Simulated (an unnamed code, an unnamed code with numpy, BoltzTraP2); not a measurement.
# KCuBr2 (invented, alpha-NaFeO2 type): deformation potentials from strained cells, part 2 of 2

What does a small strain do to the gap and valleys of KCuBr2 (invented, alpha-NaFeO2 type)? The cell was relaxed beforehand at this level; its volume lies 11.0 % under that of the starting entry.

unnamed code; DFT PBEsol, scalar-relativistic, plane waves, PAW.

So far. Step 5 (Strained cell: uniform, -0.5 %): The pressure is 0.53 GPa.

## Step 8: Strained cell: along z, +0.5 %

A stretch along z gives the potentials and stresses for that axis.

The cell differs from the one that the last finished run ended in (a 7.337 → 7.372 Å, b 7.337 → 7.372 Å, c 7.340 → 7.372 Å).

input.yaml

```yaml
crystal:
  lattice:
    - [2.0330952393, 1.1738082491, 6.9887069583]
    - [-2.0330952393, 1.1738082491, 6.9887069583]
    - [0.0, -2.3476160021, 6.9887070424]
  atoms:
    - { symbol: K, position: [1.0, 0.0, 0.0] }
    - { symbol: Cu, position: [0.5, 0.5, 0.5] }
    - { symbol: Br, position: [0.230581857, 0.230581857, 0.230581857] }
    - { symbol: Br, position: [0.769418143, 0.769418143, 0.769418143] }
kpoints:
  mp_grid: { grid: [6, 6, 6] }
hamiltonian:
  xc: pbesol
scf:
  occupations: { method: gaussian, width: 0.01 }
  n_extra_bands: 8
output:
  forces: true
  stress: true
  eigenvalues: true
  eigenstates: { kpoints: [[0.0, 0.0, 0.0], [0.5, 0.5, 0.5]] }
  write_potential: true
  volumetric_format: npy
relax:
  adjacent_minimum: "off"
  f_tol: 0.002
  max_steps: 30
```

Run with:

```
> dft run input.yaml --threads 2 --pin off --max-ram 5120MiB --backend cpu --events-out ev --progress --plain --runs-dir out
```

Numbers of over 12 decimals in the logs are rounded to 6 here.

Log:

```text
[...]
Crystal: 4 atoms, lattice volume = 100.070 Å³
Basis set: ecut = 420 eV, 1967 PW (Γ), FFT grids on a1−a2, a2, −a2+a3, exchange–correlation on 60×100×60 points (8 copies of the dense FFT grid, shifted against one another)
Bands: 29, of which v1, the nominal top of the filled ones, is band 21 counted from 1 (20 counted from 0)
Symmetry: 12 space group operations
[...]
--- Relaxed structure (3 steps of the walk, 3 accepted, 0 SCFs on fresh bases) ---
  F+E_penalty+E_count = -13581.03808589 eV   max|allowed force component| = 2.029e-5 eV/Å
  atoms:
    - { symbol: K, position: [1.0, -5.551115123125783e-17, -5.551115123125783e-17] }
    - { symbol: Cu, position: [0.5, 0.5, 0.5] }
    - { symbol: Br, position: [0.230515, 0.230515, 0.230515] }
    - { symbol: Br, position: [0.769485, 0.769485, 0.769485] }
[key lines of the parts left out:]
SCF converged after 4 iterations
Free energy (F): -13581.038086 eV
Fermi energy:    6.826825 eV
P = ⅓ Tr σ = -0.1663 GPa (-1.663 kbar)
```

It took 4.7 s on 2 threads of Intel Xeon 6975P-C (Granite Rapids), shared host; peak memory 0.48 GiB.

From the run's Fermi level; bands 1 to 21 are filled. Levels at the listed points:

| k1 | k2 | k3 | band 19 (eV) | band 20 (eV) | band 21 (eV) | band 22 (eV) | band 23 (eV) | band 24 (eV) |
| --- | --- | --- | --- | --- | --- | --- | --- | --- |
| 0 | 0 | 0 | -1.457 | -0.6642 | -0.6642 | 0.5929 | 2.905 | 3.794 |
| 0.5 | 0.5 | 0.5 | -1.458 | -0.5929 | -0.5929 | 1.865 | 2.679 | 3.019 |

## Step 9: Strained cell: along z, -0.5 %

The opposite sign, so that central differences cancel the even orders.

The cell differs from the one that the last finished run ended in (a 7.372 → 7.307 Å, b 7.372 → 7.307 Å, c 7.372 → 7.307 Å, α 32.0 → 32.3°, β 32.0 → 32.3°, γ 32.0 → 32.3°).

input.yaml: that of step 8 with these lines changed.

```diff
@@ -2,5 +2,5 @@
   lattice:
-    - [2.0330952393, 1.1738082491, 6.9887069583]
-    - [-2.0330952393, 1.1738082491, 6.9887069583]
-    - [0.0, -2.3476160021, 6.9887070424]
+    - [2.0330952393, 1.1738082491, 6.9191675856]
+    - [-2.0330952393, 1.1738082491, 6.9191675856]
+    - [0.0, -2.3476160021, 6.9191676689]
   atoms:
```

Log:

```text
[...]
Crystal: 4 atoms, lattice volume = 99.074 Å³
Basis set: ecut = 420 eV, 1943 PW (Γ), FFT grids on a1−a2, a2, −a2+a3, exchange–correlation on 60×100×60 points (8 copies of the dense FFT grid, shifted against one another)
Bands: 29, of which v1, the nominal top of the filled ones, is band 21 counted from 1 (20 counted from 0)
Symmetry: 12 space group operations
[...]
--- Relaxed structure (3 steps of the walk, 3 accepted, 0 SCFs on fresh bases) ---
  F+E_penalty+E_count = -13581.03802999 eV   max|allowed force component| = 6.100e-6 eV/Å
  atoms:
    - { symbol: K, position: [1.0, 0.0, 0.0] }
    - { symbol: Cu, position: [0.5, 0.5, 0.500000] }
    - { symbol: Br, position: [0.230657, 0.230657, 0.230657] }
    - { symbol: Br, position: [0.769343, 0.769343, 0.769343] }
[key lines of the parts left out:]
SCF converged after 5 iterations
Free energy (F): -13581.038030 eV
Fermi energy:    6.936883 eV
P = ⅓ Tr σ = 0.1794 GPa (1.794 kbar)
```

The job ended after 5.2 s (2 threads; peak memory 0.49 GiB).

From the run's Fermi level; bands 1 to 21 are filled. Levels at the listed points:

| k1 | k2 | k3 | band 19 (eV) | band 20 (eV) | band 21 (eV) | band 22 (eV) | band 23 (eV) | band 24 (eV) |
| --- | --- | --- | --- | --- | --- | --- | --- | --- |
| 0 | 0 | 0 | -1.489 | -0.6885 | -0.6885 | 0.6123 | 2.878 | 3.858 |
| 0.5 | 0.5 | 0.5 | -1.491 | -0.6124 | -0.6124 | 1.877 | 2.673 | 3.081 |

## Step 10: Deformation potentials

Levels of different cells share no zero. Differences between bands need none; single edges are taken against a deep semicore band.

This step: DFT PBEsol, scalar-relativistic, plane waves, PAW (unnamed code with numpy post-processing).

Numbers from this step:

- modulus for uniform scaling (Voigt): 33.6 GPa
- conduction volume potential: -4.496 eV, from the deepest semicore band
- valence volume potential: -1.605 eV, from the deepest semicore band
- longitudinal constants: 24.8, 24.8, 53.7 GPa, along x, y and z of the run's Cartesian frame, ions relaxed
- effective acoustic potentials: 4.8, 2.32 eV, electrons and holes, as the scattering model takes them: the volume part, with a shear part where a uniaxial potential or b and d were obtained; below cubic symmetry the r.m.s. over the strain directions that were run, each counted once
- bulk modulus: 33.5 GPa
- volume deformation potential of the gap: -2.891 eV, dE_gap/dlnV
- pressure coefficient of the gap: 84.5 meV/GPa

Central differences at +-0.005; hydro per unit volume strain; mean over a degenerate set; potential at the nuclei: smooth potential under a Gaussian of 0.2 Å, mean over atoms; neither reference gives absolute potentials. Deformation, by row:

| strain | band | point | kx (Å⁻¹) | ky (Å⁻¹) | kz (Å⁻¹) | dE/d(strain), from the electrostatic potential at the nuclei (eV) | the same from the deepest semicore band (eV) | lowest branch less the mean (eV) | highest branch less the mean (eV) |
| --- | --- | --- | --- | --- | --- | --- | --- | --- | --- |
| hydro | conduction | Γ | 0 | 0 | 0 | - | -4.496 | - | - |
| hydro | valence | T | 0 | 0 | -0.452 | - | -1.605 | 0 | 0 |
| xx | conduction | Γ | 0 | 0 | 0 | - | -3.942 | - | - |
| xx | valence | T | 0 | 0 | -0.452 | - | -1.549 | -2.381 | 2.381 |
| zz | conduction | Γ | 0 | 0 | 0 | - | -5.53 | - | - |
| zz | valence | T | 0 | 0 | -0.452 | - | -1.634 | 0 | 0 |

One per cent more volume, by uniform scaling, moves the gap of 1.21 eV by -29 meV.

## Step 11: Results

| Property | Result |
| --- | --- |
| modulus for uniform scaling (Voigt) | 33.6 GPa |
| conduction volume potential | -4.496 eV, from the deepest semicore band |
| valence volume potential | -1.605 eV, from the deepest semicore band |
| longitudinal constants | 24.8, 24.8, 53.7 GPa, along x, y and z of the run's Cartesian frame, ions relaxed |
| effective acoustic potentials | 4.8, 2.32 eV, electrons and holes, as the scattering model takes them: the volume part, with a shear part where a uniaxial potential or b and d were obtained; below cubic symmetry the r.m.s. over the strain directions that were run, each counted once |
| bulk modulus | 33.5 GPa |
| volume deformation potential of the gap | -2.891 eV, dE_gap/dlnV |
| pressure coefficient of the gap | 84.5 meV/GPa |

The gap changes by -2.89 eV per unit of uniform volume strain, and by 84 meV per GPa of hydrostatic pressure. Uniform shrinking of the cell opens the gap. Differences between bands need no reference. Shifts of a single edge depend on the reference, and the one used here is not absolute. Spin–orbit coupling is left out, which can shift and split bands of the heavier elements. The structure was built on a prototype and is not known to exist; its stability against other structures was not tested. An elastic constant combination is negative: this structure is mechanically unstable.

[Launcher and loader lines and one remark on files are left out of these logs.]

[Logs are printed without paths, hosts, clocks, repeated set-up lines and the standing remarks that a program may print on its own settings, such as how far it seeks lower states.]

[Hosts, paths, dates, database ids (printed as entryN), source tags and the programs' standing remarks are cut or masked in the printed files.]
